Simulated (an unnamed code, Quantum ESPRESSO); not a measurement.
# From contact to tunnelling: vacuum gaps between two Cu(111) faces, part 2 of 4

How fast does transmission decay with width? The series: vacuum gaps between two Cu(111) faces.

Quantum ESPRESSO 7.5; plane-wave DFT, PBE, GBRV ultrasoft pseudopotentials; cross-check by the unnamed code with PAW datasets.

So far. Step 2 (Self-consistent run, 4 Å): The run needed 13 iterations to bring the estimated error under 1e-07 Ry; the largest force on any atom, held or free, is 0.07 eV/Å.

**3. Transmission with pwcond.x, 4 Å**

Level of this step: transmission by pwcond, lead and junction from one cell; plane-wave DFT, PBE, GBRV ultrasoft pseudopotentials (Quantum ESPRESSO).

prefixt takes both regions from one run: the lead from 0 to bdl, the scattering region from bdl to bds (units of alat). ikind = 1 puts the same lead on both sides. The program's T_tot counts both spins in a run without spin; the tables below give T per spin.

j0.cond.in

```
&inputcond
  outdir = './out'
  prefixt = 'j0.scf'
  tran_file = 'j0.cond.dat'
  bdl = 2.4494897430
  bds = 10.5355432286
  ikind = 1
  ewind = 4.0
  epsproj = 1e-05
  nz1 = 7
  energy0 = 0.4
  denergy = -0.4
/
10
  0.00000000 0.00000000 0.01562500
  0.00000000 0.12500000 0.09375000
  0.00000000 0.25000000 0.09375000
  0.00000000 0.37500000 0.09375000
  0.00000000 0.50000000 0.04687500
  0.12500000 0.25000000 0.09375000
  0.12500000 0.37500000 0.18750000
  0.12500000 0.50000000 0.18750000
  0.25000000 0.50000000 0.09375000
  0.25000000 0.62500000 0.09375000
3
```

Launch:

```bash
$ OMP_NUM_THREADS=1 mpirun -n 4 pwcond.x -in j0.cond.in > j0.cond.out
```

The log of the run:

```text
[banner, memory and clock lines left out]
Program PWCOND v.7.5 starts

          URL

     ./out/j0.scf.save/

     IMPORTANT: XC functional enforced from input :
     Exchange-correlation= PBE
                           (   1   4   3   4   0   0   0)
     Any further DFT definition will be discarded
     Please, verify this is what you really want

     Check: negative core charge=   -0.000001
     Reading collected, re-writing distributed wavefunctions

===== INPUT FILE containing all the regions =====

     GEOMETRY:

     lattice parameter (alat)  =       4.8639  a.u.
     the volume                =    1049.8889 (a.u.)^3
     the cross section         =      20.4881 (a.u.)^2
     l of the unit cell        =      10.5355 (alat)
     number of atoms/cell      =           12
     number of atomic types    =            1

     crystal axes: (cart. coord. in units of alat)
               a(1) = (  1.0000  0.0000  0.0000 )
               a(2) = (  0.5000  0.8660  0.0000 )
               a(3) = (  0.0000  0.0000 10.5355 )

   Cartesian axes

     site n.     atom                  positions (alat units)
          1        Cu     tau(  1)=(  0.0000  0.0000 10.5355  )
          2        Cu     tau(  2)=(  0.5000  0.2887  0.8165  )
          3        Cu     tau(  3)=(  1.0000  0.5774  1.6330  )
          4        Cu     tau(  4)=(  0.0000  0.0000  2.4495  )
          5        Cu     tau(  5)=(  0.5000  0.2887  3.2660  )
          6        Cu     tau(  6)=(  1.0000  0.5774  4.0825  )
          7        Cu     tau(  7)=(  0.0000  0.0000  5.6366  )
          8        Cu     tau(  8)=(  0.5000  0.2887  6.4531  )
          9        Cu     tau(  9)=(  1.0000  0.5774  7.2696  )
         10        Cu     tau( 10)=(  0.0000  0.0000  8.0861  )
         11        Cu     tau( 11)=(  0.5000  0.2887  8.9026  )
         12        Cu     tau( 12)=(  1.0000  0.5774  9.7190  )

     nr1s                      =           20
     nr2s                      =           20
     nr3s                      =          216
     nr1sx                     =           20
     nr2sx                     =           20
     nr3sx                     =          216
     nr1                       =           24
     nr2                       =           24
     nr3                       =          240
     nr1x                      =           24
     nr2x                      =           24
     nr3x                      =          240

 _______________________________
  Radii of nonlocal spheres:

     type       ibeta     ang. mom.          radius (alat units)
       Cu         1         0                    0.3212
       Cu         2         0                    0.3212
       Cu         3         1                    0.3212
       Cu         4         1                    0.3212
       Cu         5         2                    0.3212
       Cu         6         2                    0.3212
----- General information -----

--- T calc. with identical leads (ikind=1) ---

     nrx                       =           20
     nry                       =           20
     nz1                       =            7

     energy0               =         4.0E-01
     denergy               =        -4.0E-01
     nenergy               =          3
     ecut2d                =         4.0E+01
     ewind                 =         4.0E+00
     epsproj               =         1.0E-05

     number of k_|| points=   10
                       cryst. coord.
        k(    1) = (   0.0000000   0.0000000), wk =   0.0156250
        k(    2) = (   0.0000000   0.1250000), wk =   0.0937500
        k(    3) = (   0.0000000   0.2500000), wk =   0.0937500
        k(    4) = (   0.0000000   0.3750000), wk =   0.0937500
        k(    5) = (   0.0000000   0.5000000), wk =   0.0468750
        k(    6) = (   0.1250000   0.2500000), wk =   0.0937500
        k(    7) = (   0.1250000   0.3750000), wk =   0.1875000
        k(    8) = (   0.1250000   0.5000000), wk =   0.1875000
        k(    9) = (   0.2500000   0.5000000), wk =   0.0937500
        k(   10) = (   0.2500000   0.6250000), wk =   0.0937500
----- Information about left/right lead -----

     nocros                   =           18
     noins                    =           36
     norb                     =           72
     norbf                    =          180
     nrz                      =           50

      iorb      type   ibeta   ang. mom.   m       position (alat)
        1        1       1        0        1   taunew(   1)=(  0.0000  0.0000  0.0000)
        2        1       2        0        1   taunew(   2)=(  0.0000  0.0000  0.0000)
        3        1       3        1        1   taunew(   3)=(  0.0000  0.0000  0.0000)
        4        1       3        1        2   taunew(   4)=(  0.0000  0.0000  0.0000)
        5        1       3        1        3   taunew(   5)=(  0.0000  0.0000  0.0000)
        6        1       4        1        1   taunew(   6)=(  0.0000  0.0000  0.0000)
        7        1       4        1        2   taunew(   7)=(  0.0000  0.0000  0.0000)
        8        1       4        1        3   taunew(   8)=(  0.0000  0.0000  0.0000)
        9        1       5        2        1   taunew(   9)=(  0.0000  0.0000  0.0000)
       10        1       5        2        2   taunew(  10)=(  0.0000  0.0000  0.0000)
       11        1       5        2        3   taunew(  11)=(  0.0000  0.0000  0.0000)
       12        1       5        2        4   taunew(  12)=(  0.0000  0.0000  0.0000)
       13        1       5        2        5   taunew(  13)=(  0.0000  0.0000  0.0000)
       14        1       6        2        1   taunew(  14)=(  0.0000  0.0000  0.0000)
       15        1       6        2        2   taunew(  15)=(  0.0000  0.0000  0.0000)
       16        1       6        2        3   taunew(  16)=(  0.0000  0.0000  0.0000)
       17        1       6        2        4   taunew(  17)=(  0.0000  0.0000  0.0000)
       18        1       6        2        5   taunew(  18)=(  0.0000  0.0000  0.0000)
       19        1       1        0        1   taunew(  19)=(  0.5000  0.2887  0.8165)
       20        1       2        0        1   taunew(  20)=(  0.5000  0.2887  0.8165)
       21        1       3        1        1   taunew(  21)=(  0.5000  0.2887  0.8165)
       22        1       3        1        2   taunew(  22)=(  0.5000  0.2887  0.8165)
       23        1       3        1        3   taunew(  23)=(  0.5000  0.2887  0.8165)
       24        1       4        1        1   taunew(  24)=(  0.5000  0.2887  0.8165)
       25        1       4        1        2   taunew(  25)=(  0.5000  0.2887  0.8165)
       26        1       4        1        3   taunew(  26)=(  0.5000  0.2887  0.8165)
[...]
116        1       4        1        3   taunew( 116)=(  0.0000  0.0000  5.6366)
      117        1       5        2        1   taunew( 117)=(  0.0000  0.0000  5.6366)
      118        1       5        2        2   taunew( 118)=(  0.0000  0.0000  5.6366)
      119        1       5        2        3   taunew( 119)=(  0.0000  0.0000  5.6366)
      120        1       5        2        4   taunew( 120)=(  0.0000  0.0000  5.6366)
      121        1       5        2        5   taunew( 121)=(  0.0000  0.0000  5.6366)
      122        1       6        2        1   taunew( 122)=(  0.0000  0.0000  5.6366)
      123        1       6        2        2   taunew( 123)=(  0.0000  0.0000  5.6366)
      124        1       6        2        3   taunew( 124)=(  0.0000  0.0000  5.6366)
      125        1       6        2        4   taunew( 125)=(  0.0000  0.0000  5.6366)
      126        1       6        2        5   taunew( 126)=(  0.0000  0.0000  5.6366)
      127        1       1        0        1   taunew( 127)=(  0.5000  0.2887  6.4531)
      128        1       2        0        1   taunew( 128)=(  0.5000  0.2887  6.4531)
      129        1       3        1        1   taunew( 129)=(  0.5000  0.2887  6.4531)
      130        1       3        1        2   taunew( 130)=(  0.5000  0.2887  6.4531)
      131        1       3        1        3   taunew( 131)=(  0.5000  0.2887  6.4531)
      132        1       4        1        1   taunew( 132)=(  0.5000  0.2887  6.4531)
      133        1       4        1        2   taunew( 133)=(  0.5000  0.2887  6.4531)
      134        1       4        1        3   taunew( 134)=(  0.5000  0.2887  6.4531)
      135        1       5        2        1   taunew( 135)=(  0.5000  0.2887  6.4531)
      136        1       5        2        2   taunew( 136)=(  0.5000  0.2887  6.4531)
      137        1       5        2        3   taunew( 137)=(  0.5000  0.2887  6.4531)
      138        1       5        2        4   taunew( 138)=(  0.5000  0.2887  6.4531)
      139        1       5        2        5   taunew( 139)=(  0.5000  0.2887  6.4531)
      140        1       6        2        1   taunew( 140)=(  0.5000  0.2887  6.4531)
      141        1       6        2        2   taunew( 141)=(  0.5000  0.2887  6.4531)
      142        1       6        2        3   taunew( 142)=(  0.5000  0.2887  6.4531)
      143        1       6        2        4   taunew( 143)=(  0.5000  0.2887  6.4531)
      144        1       6        2        5   taunew( 144)=(  0.5000  0.2887  6.4531)
      145        1       1        0        1   taunew( 145)=(  1.0000  0.5774  7.2696)
      146        1       2        0        1   taunew( 146)=(  1.0000  0.5774  7.2696)
      147        1       3        1        1   taunew( 147)=(  1.0000  0.5774  7.2696)
      148        1       3        1        2   taunew( 148)=(  1.0000  0.5774  7.2696)
      149        1       3        1        3   taunew( 149)=(  1.0000  0.5774  7.2696)
      150        1       4        1        1   taunew( 150)=(  1.0000  0.5774  7.2696)
      151        1       4        1        2   taunew( 151)=(  1.0000  0.5774  7.2696)
      152        1       4        1        3   taunew( 152)=(  1.0000  0.5774  7.2696)
      153        1       5        2        1   taunew( 153)=(  1.0000  0.5774  7.2696)
      154        1       5        2        2   taunew( 154)=(  1.0000  0.5774  7.2696)
      155        1       5        2        3   taunew( 155)=(  1.0000  0.5774  7.2696)
      156        1       5        2        4   taunew( 156)=(  1.0000  0.5774  7.2696)
      157        1       5        2        5   taunew( 157)=(  1.0000  0.5774  7.2696)
      158        1       6        2        1   taunew( 158)=(  1.0000  0.5774  7.2696)
      159        1       6        2        2   taunew( 159)=(  1.0000  0.5774  7.2696)
      160        1       6        2        3   taunew( 160)=(  1.0000  0.5774  7.2696)
      161        1       6        2        4   taunew( 161)=(  1.0000  0.5774  7.2696)
      162        1       6        2        5   taunew( 162)=(  1.0000  0.5774  7.2696)
      163        1       1        0        1   taunew( 163)=(  0.0000  0.0000  8.0861)
      164        1       2        0        1   taunew( 164)=(  0.0000  0.0000  8.0861)
      165        1       3        1        1   taunew( 165)=(  0.0000  0.0000  8.0861)
      166        1       3        1        2   taunew( 166)=(  0.0000  0.0000  8.0861)
      167        1       3        1        3   taunew( 167)=(  0.0000  0.0000  8.0861)
      168        1       4        1        1   taunew( 168)=(  0.0000  0.0000  8.0861)
      169        1       4        1        2   taunew( 169)=(  0.0000  0.0000  8.0861)
      170        1       4        1        3   taunew( 170)=(  0.0000  0.0000  8.0861)
      171        1       5        2        1   taunew( 171)=(  0.0000  0.0000  8.0861)
      172        1       5        2        2   taunew( 172)=(  0.0000  0.0000  8.0861)
      173        1       5        2        3   taunew( 173)=(  0.0000  0.0000  8.0861)
      174        1       5        2        4   taunew( 174)=(  0.0000  0.0000  8.0861)
      175        1       5        2        5   taunew( 175)=(  0.0000  0.0000  8.0861)
      176        1       6        2        1   taunew( 176)=(  0.0000  0.0000  8.0861)
      177        1       6        2        2   taunew( 177)=(  0.0000  0.0000  8.0861)
      178        1       6        2        3   taunew( 178)=(  0.0000  0.0000  8.0861)
      179        1       6        2        4   taunew( 179)=(  0.0000  0.0000  8.0861)
      180        1       6        2        5   taunew( 180)=(  0.0000  0.0000  8.0861)
 ngper, shell number =           61           9
 ngper, n2d =           61          56
---  E-Ef =    0.4000000  k =    0.0000000   0.0000000
---  ie =          1  ik =          1
 Nchannels of the left tip =            0
 Right moving states:
   k1(2pi/a)   k2(2pi/a)   E-Ef (eV)
 Left moving states:
   k1(2pi/a)   k2(2pi/a)   E-Ef (eV)

 to transmit
          E-Ef(ev), T =    0.4000000   0.0000000
---  E-Ef =    0.0000000  k =    0.0000000   0.0000000
---  ie =          2  ik =          1
 Nchannels of the left tip =            0
 Right moving states:
   k1(2pi/a)   k2(2pi/a)   E-Ef (eV)
 Left moving states:
   k1(2pi/a)   k2(2pi/a)   E-Ef (eV)

 to transmit
          E-Ef(ev), T =    0.0000000   0.0000000
---  E-Ef =   -0.4000000  k =    0.0000000   0.0000000
---  ie =          3  ik =          1
 Nchannels of the left tip =            0
 Right moving states:
   k1(2pi/a)   k2(2pi/a)   E-Ef (eV)
 Left moving states:
   k1(2pi/a)   k2(2pi/a)   E-Ef (eV)

 to transmit
          E-Ef(ev), T =   -0.4000000   0.0000000
 ngper, shell number =           61          34
 ngper, n2d =           61          60
[... further energies and points left out ...]
---  E-Ef =    0.4000000  k =    0.2500000   0.6250000
---  ie =          1  ik =         10
 Nchannels of the left tip =            0
 Right moving states:
   k1(2pi/a)   k2(2pi/a)   E-Ef (eV)
 Left moving states:
   k1(2pi/a)   k2(2pi/a)   E-Ef (eV)

 to transmit
          E-Ef(ev), T =    0.4000000   0.0000000
---  E-Ef =    0.0000000  k =    0.2500000   0.6250000
---  ie =          2  ik =         10
 Nchannels of the left tip =            0
 Right moving states:
   k1(2pi/a)   k2(2pi/a)   E-Ef (eV)
 Left moving states:
   k1(2pi/a)   k2(2pi/a)   E-Ef (eV)

 to transmit
          E-Ef(ev), T =    0.0000000   0.0000000
---  E-Ef =   -0.4000000  k =    0.2500000   0.6250000
---  ie =          3  ik =         10
 Nchannels of the left tip =            0
 Right moving states:
   k1(2pi/a)   k2(2pi/a)   E-Ef (eV)
 Left moving states:
   k1(2pi/a)   k2(2pi/a)   E-Ef (eV)

 to transmit
          E-Ef(ev), T =   -0.4000000   0.0000000
   T_tot     0.40000      0.43655E+00
   T_tot     0.00000      0.35899E+00
   T_tot    -0.40000      0.29042E+00

Note: The following floating-point exceptions are signalling: IEEE_UNDERFLOW_FLAG
Note: The following floating-point exceptions are signalling: IEEE_UNDERFLOW_FLAG
Note: The following floating-point exceptions are signalling: IEEE_UNDERFLOW_FLAG
Note: The following floating-point exceptions are signalling: IEEE_UNDERFLOW_FLAG
```

Read from the output:

```
lead channels at the Fermi level, one spin : 0.8906
transmission at the Fermi level, one spin  : 0.1795
conductance                                : 0.1795 G₀
```

Per spin; mean over the k mesh across the current. Open channels, zone mean against energy, zero at the Fermi level:

| energy (eV) | open channels, zone mean |
| --- | --- |
| -0.400 | 0.797 |
| 0.000 | 0.891 |
| 0.400 | 0.891 |

Per spin; mean over the k mesh across the current. Transmission, zone mean against energy, zero at the Fermi level:

| energy (eV) | transmission, zone mean |
| --- | --- |
| -0.400 | 0.145 |
| 0.000 | 0.179 |
| 0.400 | 0.218 |

At 0.000 eV; k in fractions of b1, b2. Transmission by k point:

| k1 | k2 | weight | t | channels |
| --- | --- | --- | --- | --- |
| 0 | 0 | 0.01562 | 0 | 0 |
| 0 | 0.125 | 0.09375 | 0.8059 | 1 |
| 0 | 0.25 | 0.09375 | 0.2764 | 1 |
| 0 | 0.375 | 0.09375 | 0.1182 | 1 |
| 0 | 0.5 | 0.04688 | 0.02245 | 1 |
| 0.125 | 0.25 | 0.09375 | 0.3528 | 1 |
| 0.125 | 0.375 | 0.1875 | 0.1621 | 1 |
| 0.125 | 0.5 | 0.1875 | 0.009748 | 1 |
| 0.25 | 0.5 | 0.09375 | 0.006473 | 1 |
| 0.25 | 0.625 | 0.09375 | 0 | 0 |

[end of part 2 of 4]

[Logs are printed without paths, hosts, clocks, repeated set-up lines and the standing remarks that a program may print on its own settings, such as how far it seeks lower states.]

[Hosts, paths, dates, database ids (printed as entryN), source tags and the programs' standing remarks are cut or masked in the printed files.]

[Maps of the electrostatic potential energy from the unnamed code leave out the sawtooth potential of an applied field or a dipole correction, so their vacuum need not be flat; planar profiles and work functions include it.]
